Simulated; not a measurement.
## 1T-NiTe2 monolayer in a perpendicular field

What dipole does a perpendicular field induce in the 1T-NiTe2 monolayer? A positive field points along +c.

Program: an electronic-structure code. Level of theory: plane-wave DFT, PBE-D3(BJ), built-in PAW. Results are calculated unless marked as measured.

## 1. The structure

The cell holds 3 atoms: 2 Te and 1 Ni. Its edges and angles: a = 3.780 Å, b = 3.780 Å, c = 36.004 Å, α = 90.0°, β = 90.0°, γ = 120.0°. Vacuum lies along c.

## 2. Relaxing the slab

The starting cell is a guess, so the in-plane lattice and the atoms are relaxed first, with the slab cut off from its images along the normal.

The input, input.yaml:

```yaml
crystal:
  lattice:
    - [3.78, 0.0, 0.0]
    - [-1.89, 3.2735760263, 0.0]
    - [0.0, 0.0, 36.0039616611]
  atoms:
    - { symbol: Te, position: [0.6666666667, 0.3333333333, 0.4652265814] }
    - { symbol: Ni, position: [0.0, 0.0, 0.5] }
    - { symbol: Te, position: [0.3333333333, 0.6666666667, 0.5347734186] }
  periodic: [true, true, false]
kpoints:
  mp_grid: { grid: [12, 12, 1] }
hamiltonian:
  xc: pbe
  dispersion: d3bj
scf:
  occupations: { method: fermi_dirac, width: 0.05 }
  convergence: { dr2_threshold: 1.0e-09 }
relax:
  f_tol: 0.004
  max_steps: 90
  cell: {}
output:
  write_potential: true
  write_density: true
  volumetric_format: npy
```

Launch:

```
> dft run input.yaml --threads 2 --pin off --max-ram 3072MiB --backend cpu --events-out ev --progress --plain --runs-dir out
```

Numbers of over 12 decimals in the logs are rounded to 6 here.

The program printed:

```text
Warning: relax.cell: scf.convergence.dr2_threshold = 1e-9 eV is looser than the 1.91878355631e-10 eV advised for a relaxation that steers and ends on the stress (1e-10 eV for each atom of the cell: 3, times the square of relax.cell.stress_2d_tol = 0.05 N/m over 12.5 Å (the atoms' height at the walk's start and 5 Å past either face), 3.999e-2 GPa, over a crystal's default 0.05). What an SCF threshold leaves in a stress goes as its square root, and in the free energy as the threshold itself, and one threshold admits the most on a small cell: [figures from the program's tests cut] Set scf.convergence.dr2_threshold to 1.91878355631e-10 eV or tighter. [rest of the remark cut]
Engine: dft, x86_64-unknown-linux-gnu
Pseudopotentials: kind: paw
Pseudopotential: Te, paw, valence charge 16, recommended cutoff 420 eV (normal), Te.paw
Pseudopotential: Ni, paw, valence charge 18, recommended cutoff 420 eV (normal), Ni.paw
Functional definition: PBE
  parameter kappa = 0.804
  parameter beta = 0.066725
  exchange = pbe_x(kappa = kappa, mu = beta*pi^2/3)
  correlation = pbe_c(beta = beta)
Crystal: 3 atoms, lattice volume = 445.517 Å³
Basis set: ecut = 420 eV, 8749 PW (Γ), exchange–correlation on 54×54×486 points (8 copies of the dense FFT grid, shifted against one another)
Bands: 30, of which v1, the nominal top of the filled ones, is band 25 counted from 1 (24 counted from 0)
Symmetry: 12 space group operations
Space group: P-3m1 (ITA 164), of the structure as read, at distance tolerance 7.6e-5 Å
k-points: 19 of 144
Non-local potential: Te, projectors of the file, l = 0: 2, l = 1: 2, l = 2: 2, l = 3: 2
Non-local potential: Ni, projectors of the file, l = 0: 3, l = 1: 2, l = 2: 3, l = 3: 1
PAW form: soft (Blöchl's): semilocal exchange-correlation on the pseudo side does not see the compensation charge
PAW one-centre angular grid: Te, 590 points (default); XC on 64 Gauss nodes
PAW one-centre angular grid: Ni, 590 points (default); XC on 64 Gauss nodes
Initial density: superposition of atomic densities (neutral atoms: chi_scale 0, normalization atom), corrected by the library's trained network
Initial wavefunctions: pseudopotential atomic-orbital guess
Functional: x = pbe(κ = 0.804, μ = 0.219515), c = pbe(β = 0.066725)
SCF iter   1: F=—  HF=-19800.934822 eV  |F-HF|=—  |Δ(HF+E_count)|=         —  Δρ=3.25e-3  dr2=3.93e-2  ethr=1.77e-3  ⟨swp⟩=16.3  Hψ=4077  notcnv=0
preconditioner: auto → LDOS  [insulator: Δε(μ)=0.165 eV  Ē_g=7.903 eV  σ=0.050 eV  W_gap=0.60  n_scr=20 (ndim 8)  ℏωp=8.3 eV  f_vac=0.813  D(μ)=0.77/eV (n_scr^D=6)  ε∞_Penn≈2.1  β→1.0]
SCF iter   2: F=—  HF=-19800.938466 eV  |F-HF|=—  |Δ(HF+E_count)|=   3.64e-3  Δρ=6.46e-3  dr2=1.46e-1  ethr=7.87e-5  ⟨swp⟩=4.2  Hψ=1625  notcnv=0  defer=1
SCF iter   3: F=—  HF=-19800.928700 eV  |F-HF|=—  |Δ(HF+E_count)|=   9.77e-3  Δρ=1.65e-3  dr2=8.15e-3  ethr=7.87e-5  ⟨swp⟩=3.2  Hψ=977  notcnv=0  defer=1
SCF iter   4: F=—  HF=-19800.927999 eV  |F-HF|=—  |Δ(HF+E_count)|=   7.01e-4  Δρ=2.12e-4  dr2=2.76e-4  ethr=1.63e-5  ⟨swp⟩=3.1  Hψ=955  notcnv=0  defer=1
SCF iter   5: F=—  HF=-19800.927957 eV  |F-HF|=—  |Δ(HF+E_count)|=   4.19e-5  Δρ=1.04e-4  dr2=3.00e-5  ethr=5.51e-7  ⟨swp⟩=2.9  Hψ=902  notcnv=0  defer=1
SCF iter   6: F=—  HF=-19800.927942 eV  |F-HF|=—  |Δ(HF+E_count)|=   1.50e-5  Δρ=4.67e-5  dr2=7.17e-6  ethr=6.00e-8  ⟨swp⟩=3.6  Hψ=1189  notcnv=0  defer=1
SCF iter   7: F=—  HF=-19800.927946 eV  |F-HF|=—  |Δ(HF+E_count)|=   3.72e-6  Δρ=1.60e-5  dr2=8.58e-7  ethr=1.43e-8  ⟨swp⟩=2.0  Hψ=659  notcnv=0  defer=1
SCF iter   8: F=—  HF=-19800.928025 eV  |F-HF|=—  |Δ(HF+E_count)|=   7.96e-5  Δρ=3.15e-6  dr2=3.15e-8  ethr=1.72e-9  ⟨swp⟩=2.2  Hψ=826  notcnv=0  defer=1
SCF iter   9: F=-19800.928025 eV  HF=-19800.928025 eV  |F-HF|=2.98e-9  |Δ(HF+E_count)|=  7.93e-10  Δρ=1.49e-7  dr2=6.63e-11  ethr=2.00e-12  ⟨swp⟩=11.3  Hψ=4933  notcnv=0
SCF 1 converged in 9 iterations: F = -19800.928025 eV  dr2 = 6.63e-11
  greatest PAW one-centre occupation: 1.000 electrons in one spin orbital (limit 2), on the Ni atom at site 1 (counted from 0), in its partial waves of l = 1
relax step   1: F+E_penalty+E_count = -19800.92802531 eV  Δ(F+E_penalty+E_count) = +0.000e0 eV  max|allowed force component| = 9.849e-1 eV/Å  Δτ_max = 0.0000 Å  P = +2.027 N/m  Ω = 445.517 Å³  fix = [c, alpha, beta]  reactions: c +0.000 N/m  (9 SCF iters, accepted)
Crystal: 3 atoms, lattice volume = 437.729 Å³
Basis set: ecut = 420 eV, 8617 PW (Γ), exchange–correlation on 54×54×486 points (8 copies of the dense FFT grid, shifted against one another)
Initial density: handed on by an earlier stage of this run
Initial wavefunctions: those handed on with the density
iter 1 solved again at ethr=8.64e-5 eV; its pass at ethr=3.10e-3 eV (dr2=4.32e-2 eV) is discarded
SCF iter   1: F=—  HF=-19801.003222 eV  |F-HF|=—  |Δ(HF+E_count)|=         —  Δρ=4.68e-3  dr2=4.39e-2  ethr=8.64e-5  ⟨swp⟩=2.9  Hψ=4384  notcnv=0
preconditioner: auto → LDOS  [metal: Δε(μ)=0.054 eV  Ē_g=7.521 eV  σ=0.050 eV  W_gap=0.25  n_scr=20 (ndim 8)  ℏωp=8.3 eV  f_vac=0.800  D(μ)=2.57/eV (n_scr^D=10)  β→1.0]
SCF iter   2: F=—  HF=-19800.999547 eV  |F-HF|=—  |Δ(HF+E_count)|=   3.67e-3  Δρ=1.84e-3  dr2=8.28e-3  ethr=8.64e-5  ⟨swp⟩=3.6  Hψ=1275  notcnv=0
SCF iter   3: F=—  HF=-19800.998925 eV  |F-HF|=—  |Δ(HF+E_count)|=   6.22e-4  Δρ=1.58e-3  dr2=7.77e-3  ethr=1.66e-5  ⟨swp⟩=3.0  Hψ=1309  notcnv=0
SCF iter   4: F=—  HF=-19800.998907 eV  |F-HF|=—  |Δ(HF+E_count)|=   1.72e-5  Δρ=4.13e-4  dr2=6.53e-4  ethr=1.55e-5  ⟨swp⟩=2.8  Hψ=835  notcnv=0
SCF iter   5: F=—  HF=-19800.998828 eV  |F-HF|=—  |Δ(HF+E_count)|=   7.90e-5  Δρ=3.24e-4  dr2=2.90e-4  ethr=1.31e-6  ⟨swp⟩=3.6  Hψ=1256  notcnv=0
SCF iter   6: F=—  HF=-19800.998785 eV  |F-HF|=—  |Δ(HF+E_count)|=   4.31e-5  Δρ=3.80e-5  dr2=6.17e-6  ethr=5.79e-7  ⟨swp⟩=2.3  Hψ=805  notcnv=0
SCF iter   7: F=—  HF=-19800.998807 eV  |F-HF|=—  |Δ(HF+E_count)|=   2.15e-5  Δρ=2.15e-5  dr2=1.74e-6  ethr=1.23e-8  ⟨swp⟩=3.4  Hψ=1321  notcnv=0
SCF iter   8: F=—  HF=-19800.998893 eV  |F-HF|=—  |Δ(HF+E_count)|=   8.67e-5  Δρ=2.45e-5  dr2=1.89e-6  ethr=3.47e-9  ⟨swp⟩=2.4  Hψ=799  notcnv=0
SCF iter   9: F=—  HF=-19800.998893 eV  |F-HF|=—  |Δ(HF+E_count)|=   7.89e-8  Δρ=6.92e-6  dr2=1.41e-7  ethr=3.47e-9  ⟨swp⟩=1.6  Hψ=676  notcnv=0  defer=1
SCF iter  10: F=—  HF=-19800.998894 eV  |F-HF|=—  |Δ(HF+E_count)|=   3.97e-7  Δρ=7.16e-7  dr2=1.07e-9  ethr=2.83e-10  ⟨swp⟩=2.9  Hψ=856  notcnv=0  defer=1
SCF iter  11: F=-19800.998894 eV  HF=-19800.998894 eV  |F-HF|=1.09e-9  |Δ(HF+E_count)|=   1.64e-7  Δρ=3.75e-7  dr2=4.65e-10  ethr=2.00e-12  ⟨swp⟩=12.0  Hψ=4298  notcnv=0
[...]
relax step   4: F+E_penalty+E_count = -19801.03902312 eV  Δ(F+E_penalty+E_count) = -2.777e-3 eV  max|allowed force component| = 2.304e-2 eV/Å  Δτ_max = 0.0122 Å  P = -0.037 N/m  Ω = 431.250 Å³  energy of the carried Pulay correction = +5.039e-4 eV  fix = [c, alpha, beta]  reactions: c -0.000 N/m  (9 SCF iters, accepted)
[...]
relax step   5: F+E_penalty+E_count = -19801.03930498 eV  Δ(F+E_penalty+E_count) = -2.819e-4 eV  max|allowed force component| = 1.074e-2 eV/Å  Δτ_max = 0.0049 Å  P = -0.065 N/m  Ω = 430.295 Å³  energy of the carried Pulay correction = +5.383e-4 eV  fix = [c, alpha, beta]  reactions: c -0.000 N/m  (9 SCF iters, accepted)
[...]
relax step   6: F+E_penalty+E_count = -19801.04010619 eV  Δ(F+E_penalty+E_count) = -8.012e-4 eV  max|allowed force component| = 2.534e-3 eV/Å  Δτ_max = 0.0171 Å  P = -0.060 N/m  Ω = 425.920 Å³  energy of the carried Pulay correction = +6.964e-4 eV  fix = [c, alpha, beta]  reactions: c -0.000 N/m  (8 SCF iters, accepted)
[...]
relax step   7: F+E_penalty+E_count = -19801.04087887 eV  Δ(F+E_penalty+E_count) = -7.727e-4 eV  max|allowed force component| = 5.717e-3 eV/Å  Δτ_max = 0.0284 Å  P = +0.016 N/m  Ω = 418.359 Å³  energy of the carried Pulay correction = +9.736e-4 eV  fix = [c, alpha, beta]  reactions: c +0.000 N/m  (9 SCF iters, accepted)
[...]
relax step   8: F+E_penalty+E_count = -19801.04077818 eV  Δ(F+E_penalty+E_count) = +1.007e-4 eV  max|allowed force component| = 3.808e-3 eV/Å  Δτ_max = 0.0106 Å  P = -0.018 N/m  Ω = 421.100 Å³  energy of the carried Pulay correction = +8.725e-4 eV  fix = [c, alpha, beta]  reactions: c -0.000 N/m  (8 SCF iters, accepted)
[...]
relax step   9: F+E_penalty+E_count = -19801.04086907 eV  Δ(F+E_penalty+E_count) = -9.089e-5 eV  max|allowed force component| = 5.438e-4 eV/Å  Δτ_max = 0.0048 Å  P = -0.003 N/m  Ω = 419.847 Å³  energy of the carried Pulay correction = +9.186e-4 eV  fix = [c, alpha, beta]  reactions: c -0.000 N/m  (7 SCF iters, accepted)
Basis set: ecut = 420 eV, 8209 PW (Γ), exchange–correlation on 50×50×486 points (8 copies of the dense FFT grid, shifted against one another)
Initial wavefunctions: pseudopotential atomic-orbital guess (no wavefunctions were taken with the density)
iter 1 solved again at ethr=2.43e-6 eV; its pass at ethr=3.10e-3 eV (dr2=1.22e-3 eV) is discarded
SCF iter   1: F=—  HF=-19801.039875 eV  |F-HF|=—  |Δ(HF+E_count)|=         —  Δρ=2.65e-5  dr2=5.00e-7  ethr=2.43e-6  ⟨swp⟩=5.1  Hψ=5928  notcnv=0
eigensolver tolerance schedule: the retry pair's looser diagonalisation over-reported the residual by 2430.47 of it (diagonalisation noise at an unbounded share of the residual, at the tolerance the schedule requests for it); recorded, not acted on — ethr = c·dr2/N_el stays at c = 1.0e-1
preconditioner: auto → LDOS  [metal: Δε(μ)=0.065 eV  Ē_g=7.740 eV  σ=0.050 eV  W_gap=0.31  n_scr=20 (ndim 8)  ℏωp=8.5 eV  f_vac=0.801  D(μ)=2.39/eV (n_scr^D=10)  β→1.0]
SCF iter   2: F=—  HF=-19801.039961 eV  |F-HF|=—  |Δ(HF+E_count)|=   8.62e-5  Δρ=1.55e-4  dr2=7.38e-5  ethr=1.00e-9  ⟨swp⟩=5.5  Hψ=2027  notcnv=0
SCF iter   3: F=—  HF=-19801.039947 eV  |F-HF|=—  |Δ(HF+E_count)|=   1.35e-5  Δρ=5.04e-5  dr2=1.15e-5  ethr=1.00e-9  ⟨swp⟩=3.6  Hψ=1234  notcnv=0
SCF iter   4: F=—  HF=-19801.039953 eV  |F-HF|=—  |Δ(HF+E_count)|=   5.91e-6  Δρ=4.94e-5  dr2=6.34e-6  ethr=1.00e-9  ⟨swp⟩=3.3  Hψ=1279  notcnv=0
SCF iter   5: F=—  HF=-19801.039953 eV  |F-HF|=—  |Δ(HF+E_count)|=   5.11e-7  Δρ=4.13e-6  dr2=9.14e-8  ethr=1.00e-9  ⟨swp⟩=3.1  Hψ=1269  notcnv=0
SCF iter   6: F=—  HF=-19801.039954 eV  |F-HF|=—  |Δ(HF+E_count)|=   1.01e-6  Δρ=7.72e-7  dr2=1.48e-9  ethr=1.83e-10  ⟨swp⟩=3.6  Hψ=1196  notcnv=0
SCF iter   7: F=-19801.039954 eV  HF=-19801.039954 eV  |F-HF|=1.33e-8  |Δ(HF+E_count)|=   3.10e-7  Δρ=2.10e-7  dr2=2.31e-10  ethr=2.00e-12  ⟨swp⟩=18.4  Hψ=4780  notcnv=0
SCF 10 converged in 7 iterations: F = -19801.039954 eV  dr2 = 2.31e-10
relax step  10: F+E_penalty+E_count = -19801.03995397 eV  Δ(F+E_penalty+E_count) = +9.151e-4 eV  max|allowed force component| = 5.889e-4 eV/Å  Δτ_max = 0.0000 Å  P = -0.002 N/m  Ω = 419.847 Å³  fix = [c, alpha, beta]  reactions: c -0.000 N/m  stress off target by 2.15e-3 N/m on what of the cell is left free  SCF on the basis re-selected at this cell (its energy is not comparable with the rows above)  (7 SCF iters)
basis re-selected at this cell: Δ(F+E_penalty+E_count) = +9.151e-4 eV, ΔP = +0.001 N/m vs the last step (what re-selecting the basis moved, of the pressure what is left beyond the Pulay correction that the steps carried, after the strain that the cell walked since its last selection, with what the two solves' SCF thresholds leave and, on support functions, any second-order correction that the steps lacked; it is no measure of the basis error at this ecutwfc). The dense FFT grid was sized anew with the basis: this SCF ran on 25×25×243 points, the steps before it on 27×27×243, so part of this shift can come from that change (see relax.cell in the input reference). [rest of the remark cut]
SCF converged after 7 iterations
Free energy (F): -19801.039954 eV
Harris-Foulkes:  -19801.039954 eV  (|F-HF|=1.33e-8)
Internal energy: -19801.021143 eV  (E = F + TS)
E sigma→0 (E₀):  -19801.030549 eV
Entropy (-TS):   -0.018811 eV (-6.270 meV/atom)
Fermi energy:    -4.476370 eV
--- Per-component energies (eV) ---
  E_band       = -1658.335839
  E_kinetic    = 645.376420
  E_local      = -153449.514076  (includes V_loc(G=0)·N_el)
  E_nonlocal   = 16.366451
  E_hartree    = 76367.914376
  E_xc         = -333.452724
  E_vxc        = -317.727015  (∫ρ·V_xc dr)
  E_paw        = -10956.368205  (= ΣΔE_a)
  E_vpaw       = -1288.668805  (= ΣTr[D̂ρ^β])
  E_aug_tail   = 0.000051  (compensation charges beyond the density's cutoff)
  E_ewald      = 67909.636184
  E_disp       = -0.979620  (pairwise vdW)
  E_smearing   = -0.018811  (= −TS)
  E_closure    = -0.000000  (closes the sum)
  Σ components = -19801.039954   (vs F -19801.039954, Δ=0.00e0)
--- Forces (eV/Å), atoms counted from 1 ---
  atom   1  Te     0.00000000     0.00000000    -0.00058892
  atom   2  Ni     0.00000000     0.00000000     0.00000000
  atom   3  Te    -0.00000000    -0.00000000     0.00058892
  max |Σ_I F_I| component: 1.45e-19 eV/Å
--- 2D stress c σ (N/m, compression-positive) ---
       -0.002154       0.000000      -0.000000
       -0.000000      -0.002154       0.000000
       -0.000000       0.000000      -0.000000
  P = ½ c Tr σ = -0.0022 N/m
--- Band table (eV; the first three rows and the last of 19) ---
  k-point 0: bands = [... 21 lower, -6.3947, -5.6438, -3.6952, -3.6952, -2.5613, -2.5613, -0.7474, -0.3824, ... 1 higher]
  k-point 1: bands = [... 21 lower, -6.4331, -5.5153, -4.2772, -3.8975, -3.0838, -2.6124, -0.6213, -0.2901, ... 1 higher]
  k-point 2: bands = [... 21 lower, -6.5585, -5.3429, -5.1969, -4.3851, -4.0086, -2.7414, -0.3107, -0.0433, ... 1 higher]
  k-point 18: bands = [... 21 lower, -7.4323, -6.7133, -6.1514, -6.1514, -4.2790, -4.2790, -0.3037, 1.7354, ... 1 higher]
  the weakly bound empty levels are not read free of the cell's end (no_gap_told)
--- Relaxed structure (9 steps of the walk, 9 accepted, 1 SCFs on fresh bases) ---
  F+E_penalty+E_count = -19801.03995397 eV   max|allowed force component| = 5.889e-4 eV/Å   (the final SCF, on the basis selected at the relaxed cell)
  cell:  # Å, volume = 419.8471 Å³
    - [3.669485, 0.0, 0]
    - [-1.834743, 3.177867, 0]
    - [0, 0, 36.0039616611]
  atoms:
    - { symbol: Te, position: [0.666667, 0.333333, 0.460153] }
    - { symbol: Ni, position: [0, 0, 0.5] }
    - { symbol: Te, position: [0.333333, 0.666667, 0.539847] }
```

Elapsed: 3.4 min, on 2 threads of Intel Xeon at 2.50GHz (Skylake/Cascade Lake), shared host; peak memory 0.79 GiB; 6.5 min of CPU time.

This run has no spin polarisation, although Ni can carry a moment.

Relaxation path:

| step | energy less that of the first step (eV) | largest force component (eV/Å) | volume (Å³) |
| --- | --- | --- | --- |
| 1 | 0.0000 | 0.9849 | 445.52 |
| 2 | -0.0709 | 0.4840 | 437.73 |
| 3 | -0.1082 | 0.1229 | 433.68 |
| 4 | -0.1110 | 0.0230 | 431.25 |
| 5 | -0.1113 | 0.0107 | 430.29 |
| 6 | -0.1121 | 0.0025 | 425.92 |
| 7 | -0.1129 | 0.0057 | 418.36 |
| 8 | -0.1128 | 0.0038 | 421.10 |
| 9 | -0.1128 | 0.0005 | 419.85 |
| 10* | -0.1119 | 0.0006 | 419.85 |

Relaxation steps marked * repeat the geometry before them on a plane-wave basis chosen anew for their cell, so energy and pressure can jump there.

Forces are held to the 12 operations that the run works with; a distortion that breaks them can't arise in this run.

```
cell as run  before  after  change
      a (Å)   3.780  3.669  -2.9 %
      b (Å)   3.780  3.669  -2.9 %
```

The atoms that moved most (Å, along periodic axes as changes of fractional coordinates times the final cell, across vacuum about the mean position):

```csv
atom,dx,dy,dz,length
Te1,0.000,0.000,-0.183,0.183
Te3,0.000,0.000,0.183,0.183
```

The relaxed structure:

```xyz
3
Lattice="3.6695 0.0000 0.0000 -1.8347 3.1779 0.0000 0.0000 0.0000 36.0040" Properties=species:S:1:pos:R:3
Te    1.8347    1.0593   16.5673
Ni    0.0000    0.0000   18.0020
Te    0.0000    2.1186   19.4366
```

Numbers from this step:

* energy at zero smearing: -19801.0305 eV

The lattice constant a goes from 3.780 to 3.669 Å.

[end of part 1 of 2]

[Logs are printed without paths, hosts, clocks, repeated set-up lines and the standing remarks that a program may print on its own settings, such as how far it seeks lower states.]

[Hosts, paths, dates, database ids (printed as entryN), source tags and the programs' standing remarks are cut or masked in the printed files.]

[Maps of the electrostatic potential energy from the program leave out the sawtooth potential of an applied field or a dipole correction, so their vacuum need not be flat; planar profiles and work functions include it.]
